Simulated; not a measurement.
# An extra electron or hole in a frame of liquid mixture of pyrrole and H2O from 300 K (156 atoms), part 2 of 4

Does an extra electron or hole in a frame of liquid mixture of pyrrole and H2O from 300 K (156 atoms) stay spread out, or do the atoms trap it?

Kohn-Sham DFT, LDA, PAW (set soft_2), plane waves.

The cell: 60 C, 15 N, 79 H and 2 O. The network of contacts between molecules at the start is that of the classical potential that made the cell. Only the Γ point is sampled, in a cell whose shortest periodic width is 12 Å. The liquid is relaxed first.

So far. Step 2 (Single point at the start): The r.m.s. force at the start is 1.1 eV/Å. Step 3 (Relaxation): The relaxation converged after 57 steps, 8.32 eV below its start, with a largest force component of 0.045 eV/Å.

### 4. Single point at the relaxed geometry

One more single point at the end of the walk gives the fuller output and checks the residual forces.

The input, input.yaml:

```yaml
crystal:
  lattice:
    - [12.12516, 0.0, 0.0]
    - [0.0, 12.12516, 0.0]
    - [0.0, 0.0, 12.12516]
  atoms:
    - { symbol: C, position: [0.38047, 0.16352, 0.94622] }
    - { symbol: C, position: [0.41409, 0.22932, 0.85603] }
    - { symbol: C, position: [0.51811, 0.26783, 0.88023] }
    - { symbol: "N", position: [0.54725, 0.22812, 0.98057] }
    - { symbol: C, position: [0.4653, 0.16455, 0.02213] }
    - { symbol: H, position: [0.3032, 0.11853, 0.95449] }
    [... 144 atom lines left out ...]
    - { symbol: O, position: [0.05576, 0.68044, 0.28782] }
    - { symbol: H, position: [0.01373, 0.68837, 0.21808] }
    - { symbol: H, position: [0.99973, 0.68711, 0.34753] }
    - { symbol: O, position: [0.22427, 0.80153, 0.32167] }
    - { symbol: H, position: [0.25655, 0.83173, 0.25342] }
    - { symbol: H, position: [0.15442, 0.7573, 0.30354] }
kpoints:
  mp_grid: { grid: [1, 1, 1] }
hamiltonian:
  xc: lda
scf:
  occupations: { method: fixed }
output:
  forces: true
  stress: true
  populations: true
  dos:
    method: { smearing: { sigma: 0.15 } }
    de: 0.1
    projected: { site_lists: { C: [C], H: [H], "N": ["N"], O: [O] } }
  eigenvalues: true
  write_density: true
  write_potential: true
  volumetric_format: npy
```

The run is started by

```console
$ dft run input.yaml --threads 4 --pin off --max-ram 8192MiB --backend cpu --events-out ev --progress --plain --runs-dir out
```

Numbers of over 12 decimals in the logs are rounded to 6 here.

The log of the run:

```text
[...]
Crystal: 156 atoms, lattice volume = 1782.635 Å³
Basis set: ecut = 420 eV, 34889 PW (Γ)
Bands: 359, of which v1, the nominal top of the filled ones, is band 203 counted from 1 (202 counted from 0)
Symmetry: 1 space group operations
[...]
k-points: 1
[...]
SCF iter   1: F=—  HF=-22532.803823 eV  |F-HF|=—  |Δ(HF+E_count)|=         —  Δρ=1.07e-2  dr2=2.01e0  ethr=1.77e-3  ⟨swp⟩=5.0  Hψ=1258  notcnv=0  defer=151
[...]
SCF iter  10: F=-22532.120534 eV  HF=-22532.120534 eV  |F-HF|=1.57e-7  |Δ(HF+E_count)|=   1.29e-6  Δρ=1.62e-6  dr2=7.06e-8  ethr=2.46e-11  ⟨swp⟩=22.0  Hψ=3480  notcnv=0
SCF 1 converged in 10 iterations: F = -22532.120534 eV  dr2 = 7.06e-8
[...]
SCF converged after 10 iterations
Free energy (F): -22532.120534 eV
[...]
Internal energy: -22532.120534 eV  (E = F + TS)
E sigma→0 (E₀):  -22532.120534 eV
Fermi energy:    -0.380490 eV
[...]
--- Forces (eV/Å), atoms counted from 1 ---
  atom   1  C     -0.00352551     0.00775792     0.00326775
  atom   2  C      0.00099849    -0.01342314    -0.00790822
  atom   3  C     -0.00418912    -0.00171202     0.01156921
  atom   4  N      0.00491579     0.00763511    -0.00175933
  atom   5  C      0.00356466    -0.00615694    -0.00173582
  atom   6  H     -0.00185482    -0.00043764    -0.00080215
  atom   7  H      0.00197900    -0.00185099     0.00155630
  atom   8  H      0.00425787     0.00344874    -0.00201866
  atom   9  H      0.00104411    -0.00245471    -0.00200331
  atom  10  H      0.00079669    -0.00269170    -0.00114433
  atom  11  C      0.00527216     0.01111411     0.00241637
  atom  12  C     -0.00496173    -0.00109294     0.00096796
  atom  13  C     -0.00938580    -0.00398552     0.00541783
  atom  14  N      0.00752445     0.01131449    -0.00192937
[...]
atom 155  H      0.00432572     0.00531561    -0.02032220
  atom 156  H     -0.00812878    -0.00629256     0.00216401
  max |Σ_I F_I| component: 9.89e-5 eV/Å
--- Stress (GPa, compression-positive) ---
       -0.356965      -0.057282      -0.010579
       -0.057282      -0.298125       0.005274
       -0.010579       0.005274      -0.302575
  P = ⅓ Tr σ = -0.3192 GPa (-3.192 kbar)
--- Band table (eV) ---
[...]
--- Löwdin populations: 156 sites ---
  site symbol       q [e]
     0      C      4.2376
     1      C      4.2239
     2      C      4.1072
[...]
155      H      0.6242
  spilling = 0.011346 (of n_electrons = 406.000000)
```

Run time: 22 s. Hardware: 4 threads of Intel Xeon Platinum 8259CL at 2.50GHz (Skylake/Cascade Lake), shared host; peak memory 2.1 GiB.

Read from the output:

```
free energy                                      : -22532.1205 eV
free energy per atom                             : -144.4367 eV/atom
SCF cycles                                       : 10
pressure                                         : -0.3192 GPa
r.m.s. force component                           : 0.00575 eV/Å
longest force                                    : 0.04807 eV/Å
Fermi energy                                     : -0.3805 eV
gap (highest filled to lowest empty level) : 3.938 eV
spilling of the projection                       : 0.01135
```

Löwdin charges by element (they lack the spilled electrons, 0.030 e an atom on average):

```tsv
element	coordination	atoms	mean charge (e)	spread	least	most
C	all	60	-0.172	0.0593	-0.244	-0.0914
H	all	79	0.234	0.0608	0.186	0.394
N	all	15	-0.149	0.0113	-0.175	-0.135
O	all	2	-0.67	0.0109	-0.681	-0.659
```

Density of states as counts of states in windows of 1 eV (from the Fermi level), total and the larger projections:

```tsv
from (eV)	to (eV)	total	C p	H s	N p	C s
-14	-13	15.0	3.3	1.6	1.5	6.8
-13	-12	26.0	3.1	3.0	5.6	14.0
-12	-11	0.0	0.0	0.0	0.0	0.0
-11	-10	0.1	0.0	0.0	0.0	0.0
-10	-9	42.8	12.5	8.8	12.1	7.8
-9	-8	46.8	20.5	10.2	4.4	8.9
-8	-7	4.4	1.5	1.1	0.1	0.6
-7	-6	6.2	3.3	0.9	1.4	0.0
-6	-5	66.2	34.8	12.9	15.3	1.2
-5	-4	69.3	45.3	14.0	6.9	1.2
-4	-3	12.3	8.1	2.2	0.4	0.1
-3	-2	4.0	0.2	0.0	0.2	0.0
-2	-1	27.0	18.0	0.1	8.4	0.1
-1	0	32.3	30.3	0.1	1.6	0.1
0	1	0.7	0.7	0.0	0.0	0.0
1	3	0.0	0.0	0.0	0.0	0.0
3	4	2.0	0.4	0.7	0.1	0.2
4	5	40.7	21.1	4.0	5.4	1.3
```

With fixed occupations the program's Fermi level is the highest filled level; weight inside the gap is the broadening of levels at its edges.

Between -21 and -14 eV lie 53 more states.

The levels nearest the highest filled one (over half full), pooled over k-points and spins:

```tsv
level less the highest filled one (eV)	occupation
-0.383	2
-0.326	2
-0.308	2
-0.240	2
-0.190	2
0	2
3.94	0
4.17	0
4.25	0
4.31	0
4.33	0
4.39	0
```

Valence density in the bc plane at fractional x = 0.232, with atoms of C and H and N and O within 0.2 Å of it. It is the smooth field of the valence electrons, not physical close to the nuclei.

Ten steps, logarithmic in the rise over the least value, from '0' (0.0 e/Å³) to '9' (5.7 e/Å³), each cell a mean:
```
0001110000001345665444210111011111
0001110000001234432211111122210000
0000000000000123321011112345431000
0000000000000111110123333567653100
0000000000122211011356665577753100
0000000001355432113568876566542100
0000000001367764323566765443221000
1111100001357775422233333221111111
3333211001246775421111111000012233
4444432111134555543100000000123455
5444554321113457764210000000013456
6545665432112357775310000000012467
8767764321001246776310000000013688
8777753100000123566310000111225788
5567642000000001233100001355544655
2346641000000000000000013689863221
0123320000000000001110013699963100
0000000000001111123432102467752100
0000000000012233456753100123431000
0000000000012445677753100001111100
0000000000012445677642100000111110
0000000000012334567753100001122321
1000000000123334567765310001123442
1000000000012345677765420000113442
```
Columns run along b (12.1 Å), rows up along c (12.1 Å). Atoms in or near the plane, at fractional coordinates: C at (0.52, 0.15), C at (0.55, 0.04), H at (0.57, 0.22), C at (0.09, 0.43), N at (0.98, 0.46), H at (0.91, 0.41), C at (0.39, 0.68), C at (0.48, 0.51), H at (0.52, 0.44), O at (0.80, 0.32).

Electrostatic potential energy in the bc plane at fractional x = 0.232, with atoms of C and H and N and O within 0.2 Å of it. With pseudopotentials it is smooth inside the atoms' cores, unlike the true potential.

Ten even steps from '0' (-46 eV) to '9' (5 eV), each cell a mean:
```
9999999999999985578889999999999999
9999999999999998899999999999999999
9999999999999999999999999998899999
9999999999999999999999999852489999
9999999999999999999985577730179999
9999999999967899998850035776799999
9999999999974358998675567899999999
9999999999971006999899999999999999
9999999999984237999999999999999999
8999999999999877889999999999999887
7898878999999974248999999999999876
6888657999999971005999999999999864
1543578999999985336999999999999710
2300289999999999834899999999995321
8732589999999999988999999998895378
9985489999999999999999999831289999
9998899999999999999999999720179999
9999999999999999999789999975379999
9999999999999999986259999998789999
9999999999999988511489999999999999
9999999999999988500389999999999999
9999999999999999853589999999999999
9999999999999998830048999999999889
9999999999999987641157999999999878
```
Columns run along b (12.1 Å; values clipped at the 3rd and 97th percentile), rows up along c (12.1 Å). Atoms in or near the plane, at fractional coordinates: C at (0.52, 0.15), C at (0.55, 0.04), H at (0.57, 0.22), C at (0.09, 0.43), N at (0.98, 0.46), H at (0.91, 0.41), C at (0.39, 0.68), C at (0.48, 0.51), H at (0.52, 0.44), O at (0.80, 0.32).

Filled and empty levels are parted by 3.94 eV (at Γ alone); a local or semilocal functional tends to put such gaps too low. In a disordered cell it changes from sample to sample and from frame to frame. Mean Löwdin charges: C -0.17, H +0.23, N -0.15, O -0.67 e (they miss 1.1 % of the electrons, so they add up to more than the cell's charge). The largest share in the top eV of filled states is C p (94 % of the projected weight), and in the lowest eV of empty states C p (64 % of the projected weight).

### 5. An extra electron, atoms held

The electron count changes by one with the atoms held: a vertical process, on a uniform background, with spin and a narrow Fermi–Dirac smearing. Its energy against the neutral cell hangs on the program's zero of potential.

The input, input.yaml:

```yaml
crystal:
  lattice:
    - [12.12516, 0.0, 0.0]
    - [0.0, 12.12516, 0.0]
    - [0.0, 0.0, 12.12516]
  atoms:
    [... the 156 atom lines of step 4 ...]
total_charge: -1
kpoints:
  mp_grid: { grid: [1, 1, 1] }
hamiltonian:
  xc: lda
scf:
  occupations: { method: fermi_dirac, width: 0.01 }
  lower_state_search: "off"
output:
  forces: true
  stress: true
  populations: true
  dos:
    method: { smearing: { sigma: 0.1 } }
    de: 0.1
    projected: { site_lists: { C: [C], H: [H], "N": ["N"], O: [O] } }
  eigenvalues: true
  write_density: true
  write_potential: true
  volumetric_format: npy
magnetization:
  spin_polarized: true
  initial_magnetization: 1
```

The log of the run:

```text
[...]
Crystal: 156 atoms, lattice volume = 1782.635 Å³
Basis set: ecut = 420 eV, 34889 PW (Γ)
Bands: 360, of which v1, the nominal top of the filled ones, is band 204 counted from 1 (203 counted from 0)
Symmetry: 1 space group operations
[...]
k-points: 1
[... 12 lines on functional and potentials left out ...]
Starting moments: Σ|m| = 1 μB on 156 of 156 sites
[...]
SCF iter   1: F=—  HF=-22628.449557 eV  |F-HF|=—  |Δ(HF+E_count)|=         —  Δρ=5.50e-2 (↑5.50e-2 ↓5.49e-2)  dr2=2.81e2  dr2_m=6.63e-2  M=1.000 μB ∫|m|=1.014 μB  β_m=1.00  ethr=3.10e-3  ⟨swp⟩=6.0  Hψ=3306  notcnv=0  defer=103
[...]
spin=Collinear: Resta preconditioning applied to the charge; magnetization (m = ρ↑ − ρ↓) channel mixes plain (no charge-response kernel on spin).
SCF iter   2: F=—  HF=-22560.879651 eV  |F-HF|=—  |Δ(HF+E_count)|=         —  Δρ=3.33e-2 (↑3.31e-2 ↓3.33e-2)  dr2=8.81e1  dr2_m=4.53e-2  M=0.083 μB ∫|m|=0.207 μB  β_m=0.30  ethr=3.10e-3  ⟨swp⟩=3.0  Hψ=1263  notcnv=0  defer=288
[...]
SCF iter   9: F=—  HF=-22528.685203 eV  |F-HF|=—  |Δ(HF+E_count)|=   6.40e-3  Δρ=2.87e-4 (↑2.87e-4 ↓2.63e-4)  dr2=7.25e-4  dr2_m=1.12e-3  M=0.983 μB ∫|m|=1.003 μB  β_m=0.30  ethr=6.37e-7  ⟨swp⟩=4.0  Hψ=892  notcnv=0  defer=294
[...]
spin-set hold released at iteration 9 (site moments contracting): the magnetisation degrees of freedom join the quasi-Newton model from the next iteration; the mixer history was flushed
SCF iter  10: F=—  HF=-22528.689045 eV  |F-HF|=—  |Δ(HF+E_count)|=   3.84e-3  Δρ=2.13e-4 (↑2.13e-4 ↓1.96e-4)  dr2=4.12e-4  dr2_m=6.25e-4  M=0.993 μB ∫|m|=1.016 μB  β_m=0.65  ethr=1.78e-7  ⟨swp⟩=3.0  Hψ=580  notcnv=0  defer=294
[...]
SCF iter  19: F=-22528.696074 eV  HF=-22528.696074 eV  |F-HF|=6.91e-11  |Δ(HF+E_count)|=   1.03e-9  Δρ=1.32e-7 (↑1.32e-7 ↓1.29e-7)  dr2=5.24e-10  dr2_m=2.17e-10  M=0.999 μB ∫|m|=1.032 μB  ethr=1.00e-12  ⟨swp⟩=5.0  Hψ=2877  notcnv=0
SCF 1 converged in 19 iterations: F = -22528.696074 eV  dr2 = 5.24e-10
[...]
SCF converged after 19 iterations
Magnetization: 0.9994 μB (203.9997 up, 203.0003 down)
Absolute magnetization: 1.0327 μB (∫|ρ↑−ρ↓|, with the PAW one-centre terms)
[...]
Per-site moments (μB) at R_I (Å): [(0.00220957, 0.449121), (0.000101249, 0.449683), (0.00104398, 0.448972), (-1.835577226027018e-5, 0.424396), (0.000228738, [...]
Free energy (F): -22528.696074 eV
[...]
Internal energy: -22528.696022 eV  (E = F + TS)
E sigma→0 (E₀):  -22528.696048 eV
Entropy (-TS):   -0.000051 eV (-0.000 meV/atom)
Fermi energy:    3.417103 eV
[...]
--- Forces (eV/Å), atoms counted from 1 ---
  atom   1  C      0.08404596     0.00491563    -0.00918498
  atom   2  C      0.03568172    -0.03469807     0.04674033
  atom   3  C     -0.02590232     0.00097480     0.02150434
  atom   4  N      0.03114161     0.01594653    -0.00127021
  atom   5  C     -0.02642303     0.00207077    -0.06717204
  atom   6  H     -0.08044028     0.00875801     0.01723119
  atom   7  H     -0.00775231    -0.00595581     0.00792245
  atom   8  H      0.03247749     0.01285015    -0.03089083
  atom   9  H      0.01427830    -0.00276873    -0.01404736
  atom  10  H     -0.01875411     0.00217794     0.01021416
  atom  11  C     -0.03913846    -0.03573872    -0.00514594
  atom  12  C      0.02923164    -0.08525463    -0.07222522
  atom  13  C      0.07483159     0.08466664    -0.00566508
  atom  14  N     -0.00353756     0.02489421     0.00337747
[...]
atom 155  H     -0.02904036     0.04380921    -0.07791904
  atom 156  H      0.00129419     0.02886711    -0.01493503
  max |Σ_I F_I| component: 2.37e-5 eV/Å
--- Stress (GPa, compression-positive) ---
       -0.417047      -0.063531      -0.044411
       -0.063531      -0.370025       0.013595
       -0.044411       0.013595      -0.416871
  P = ⅓ Tr σ = -0.4013 GPa (-4.013 kbar)
--- Band table (eV) ---
[...]
--- Löwdin populations: 156 sites ---
  site symbol       q [e]    m [muB]
     0      C      4.2392     0.0090
     1      C      4.2272     0.0006
     2      C      4.1133     0.0037
[...]
155      H      0.6281     0.0040
  spilling = 0.012323 (of n_electrons = 407.000000)
```

Elapsed: 63 s, on 4 threads; peak memory 3.4 GiB.

An extra electron, atoms held: the energy stands 3.42 eV above that of the reference, with a moment of 1.00 μB.

The levels nearest the highest filled one (over half full), pooled over k-points and spins:

```tsv
level less the highest filled one (eV)	occupation
-3.94	1
-3.79	1
-3.79	1
0	1
0.164	0
0.352	0
0.392	0
0.426	0
```

Spin density in the bc plane at fractional x = 0.232, with atoms of C and H and N and O within 0.2 Å of it.

Ten even steps from '0' (-0.86 × 1e-3 e/Å³) to '9' (5.33 × 1e-3 e/Å³), each cell a mean:
```
6777654333222111111111111111112346
6666544333222111111111111111112345
5555443333322211111111111112211234
4444433333322221111111111112321233
3333333333222111111111112211221123
2233332222211111111112111111111122
1222222221125621122111211111111111
1111122111136511112111111111111111
1111111111111121111111111111111111
1111111111111122111111111111111122
1111111111111122111111111111111222
1121101111111111232111111111111111
1111121111111111121111111111111110
1249831111222211111111122211111122
1259621112222211111112222111111111
1111112222222211111122221100111111
2233333332222211111112221126511222
3445554433322111111111221112122233
4555655443322111122111122222333333
4566665544322111135311122223333334
5566666544322111113311112222333334
5666666544322111112211111122222234
6677665543321111111221111111111235
7777665443221111111221111111111246
```
Columns run along b (12.1 Å), rows up along c (12.1 Å). Atoms in or near the plane, at fractional coordinates: C at (0.52, 0.15), C at (0.55, 0.04), H at (0.57, 0.22), C at (0.09, 0.43), N at (0.98, 0.46), H at (0.91, 0.41), C at (0.39, 0.68), C at (0.48, 0.51), H at (0.52, 0.44), O at (0.80, 0.32).

(Part 2 of 4 ends here.)

[Logs are printed without paths, hosts, clocks, repeated set-up lines and the standing remarks that a program may print on its own settings, such as how far it seeks lower states.]

[Hosts, paths, dates, database ids (printed as entryN), source tags and the programs' standing remarks are cut or masked in the printed files.]
